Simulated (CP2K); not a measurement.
Two runs for the C K edge of propanal. Run A: CP2K XAS_TDP, all-electron GAPW, PBEh(45%), aug-cc-pVDZ, TDA, no relativity. Run B differs in one setting.

First lines with a strength over 0.0015. A:

```
                      atom  energy (eV)  states  strength, one atom
  C1 (bonded to C and 3 H)       283.48       1              0.0015
                                 284.04       1              0.0115
                                 284.63       1              0.0195
                                 284.73       1              0.0187
                                 285.16       1              0.0045
C2 (bonded to 2 C and 2 H)       284.19       1              0.0134
                                 284.80       1              0.0180
                                 285.58       1              0.0058
                                 286.04       1              0.0061
                                 286.19       1              0.0038
 C3 (bonded to C, O and H)       281.59       1              0.0696
                                 286.50       1              0.0158
                                 287.33       1              0.0021
                                 287.60       1              0.0019
                                 288.37       1              0.0022
```

B:

| atom | energy (eV) | states | strength, one atom |
| --- | --- | --- | --- |
| C1 (bonded to C and 3 H) | 283.77 | 1 | 0.0016 |
|  | 284.33 | 1 | 0.0114 |
|  | 284.92 | 1 | 0.0195 |
|  | 285.02 | 1 | 0.0186 |
|  | 285.45 | 1 | 0.0045 |
| C2 (bonded to 2 C and 2 H) | 284.49 | 1 | 0.0135 |
|  | 285.10 | 1 | 0.0179 |
|  | 285.87 | 1 | 0.0057 |
|  | 286.33 | 1 | 0.0061 |
|  | 286.48 | 1 | 0.0038 |
| C3 (bonded to C, O and H) | 281.89 | 1 | 0.0697 |
|  | 286.80 | 1 | 0.0158 |
|  | 287.63 | 1 | 0.0021 |
|  | 287.89 | 1 | 0.0018 |
|  | 288.67 | 1 | 0.0022 |

Q: Which was it: the basis, the functional, GW2X switched on, scalar relativity switched on?

Scalar relativity switched on. Relativity shifts all lines of an element by nearly the same amount and keeps their strengths. Against PBEh(45%) in aug-cc-pVDZ, the leading lines move by +0.29 eV (C1, to 284.33), +0.30 eV (C2, to 284.49) and +0.30 eV (C3, to 281.89).

Run times and hardware (CP2K, core-level spectrum, PBEh(45%), all-electron, C3H6O, 10 atoms, basis aug-cc-pVDZ): 2 runs, 67 to 70 s each, on 2 threads of Arm Neoverse V1, shared host.

[Banner, clock and machine lines of the logs are left out without a mark of their own.]

[Logs are printed without paths, hosts, clocks, repeated set-up lines and the standing remarks that a program may print on its own settings, such as how far it seeks lower states.]

[Hosts, paths, dates, database ids (printed as entryN), source tags and the programs' standing remarks are cut or masked in the printed files.]
